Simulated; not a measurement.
## Void in SiC (68 atoms): a reference run and its variants

The cell holds 68 atoms: 34 Si and 34 C. Its edges and angles: a = 9.228 Å, b = 9.228 Å, c = 10.096 Å, α = 90.0°, β = 90.0°, γ = 120.0°. It derives from SiC (wurtzite), repeated 3×3×2. Wurtzite SiC (a = 3.076 Å, c = 5.048 Å), 3 x 3 x 2 conventional cells, the 2 Si, 2 C nearest the centre removed; not relaxed, displaced by a Gaussian of 0.02 Å. Nearest the centre at fractional (0.525, 0.519, 0.507): C65 at 2.41 Å, C30 at 2.48 Å, Si59 at 2.62 Å, Si37 at 2.65 Å, C36 at 2.66 Å, Si43 at 2.74 Å, Si35 at 2.76 Å, C66 at 3.10 Å.

Geometry: as built.

Reference run: Kohn-Sham DFT, PBE, PAW (set soft_2), plane waves, cutoff 420 eV, k-mesh 2×2×1, fermi-dirac smearing of 0.025 eV, spin polarised, started with 8 parallel moments, ending at 2.0 μB in the cell.

* r.m.s. force component: 0.6714 eV/Å
* pressure: 1.91 GPa
* gap (highest filled to lowest empty level): 0.1849 eV
* SCF cycles: 23
* time: 68 s on 4 threads of Arm Neoverse V2, shared host

Variants, in no order:
A. functional RPBE
B. functional LDA
C. dispersion D3(BJ)+ATM
D. support functions low
E. cutoff 300 eV

**Question.** Rank the variants by how far their forces lie from the reference's, least first.

D, C, E, A, B.

```csv
variant,"Δ force, r.m.s. (meV/Å)",share of r.m.s. force (%)
D. support functions low,0.389,0.058
C. dispersion D3(BJ)+ATM,6.74,1.00
E. cutoff 300 eV,11.8,1.75
A. functional RPBE,23.8,3.54
B. functional LDA,61.8,9.20
```

In the spin-polarised runs the search for a state of lower energy was switched off. The run was spin polarised, started with 8 parallel moments, ending at 2.0 μB in the cell; that starting order needn't be the real material's, and it bears on forces, charges and levels.

[Logs are printed without paths, hosts, clocks, repeated set-up lines and the standing remarks that a program may print on its own settings, such as how far it seeks lower states.]

[Hosts, paths, dates, database ids (printed as entryN), source tags and the programs' standing remarks are cut or masked in the printed files.]
